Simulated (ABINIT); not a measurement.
```xyz
5
Lattice="4.797 0.000 0.000 0.000 4.797 0.000 0.000 0.000 4.797" Properties=species:S:1:pos:R:3 pbc="T T T" subject="AlSbSe3 (Pm-3m): zone-centre phonons" method="DFT LDA, scalar-relativistic, plane waves, HGH norm-conserving pseudopotentials" program="ABINIT 10.8.3" settings_of_one_run="cutoff 20 Ha, 6×6×6 k-mesh, nonlocal form Legendre, fermi-dirac occupations, smearing width 0.01 Ha, q point (0, 0, 0), tolvrs 1.00e-10" notes="The structure was built from a prototype and need not be the compound’s stable phase. The program’s warnings: Pseudopotential file pspxc: 1, not equal TO input ixc: 7 
. These are harmonic frequencies: anharmonic shifts and widths and the lattice’s thermal expansion are left out. Spin-orbit coupling is left out, which can matter for the heavy elements here. The HGH files keep few electrons and have no core correction, which is cheap but rough for Sb. In a metal the frequencies hang on the k mesh and the smearing, most of all near Kohn anomalies." space_group_after_relaxation="Pm-3m" volume_per_atom="22.1 Å³" highest_optical_zone_centre_mode_no_lo_to_term="349.7 cm⁻¹" lowest_optical_zone_centre_mode="-112.4 cm⁻¹" imaginary_optical_modes_at_the_zone_centre_no_q_mesh_in_this_session="yes"
Sb    0.000    0.000    0.000
Al    2.398    2.398    2.398
Se    2.398    2.398    0.000
Se    2.398    0.000    2.398
Se    0.000    2.398    2.398
```

Wall times in the study that this comes from, which may hold more runs than are used here (ABINIT, LDA, AlSbSe3, 5 atoms), on shared hosts:

| run | k-mesh | cutoff | hardware | wall time |
| --- | --- | --- | --- | --- |
| single point | 4×4×4 | 20 Ha | 4 MPI ranks of Arm Neoverse V1 | 8 s |
| relax cell and atoms | 4×4×4 | 21 Ha | 4 MPI ranks of Arm Neoverse V1 | 46 s |
| relax cell and atoms | 6×6×6 | 26 Ha | 4 MPI ranks of Arm Neoverse V1 | 63 s |
| single point | 6×6×6 | 20 Ha | 4 MPI ranks of Arm Neoverse V1 | 15 s |
| zone-centre linear response | 6×6×6 | 20 Ha | 4 MPI ranks of Arm Neoverse V1 | 2.3 min |
| zone-centre analysis | 6×6×6 | 20 Ha | 1 thread of Arm Neoverse V1 | 0.52 s |

Each time is that of one step. Some steps read the files of earlier runs, which need not all be listed here.

[Host names and launcher messages were left out of these logs when they were recorded.]

[Logs are printed without paths, hosts, clocks, repeated set-up lines and the standing remarks that a program may print on its own settings, such as how far it seeks lower states.]

[Hosts, paths, dates, database ids (printed as entryN), source tags and the programs' standing remarks are cut or masked in the printed files.]
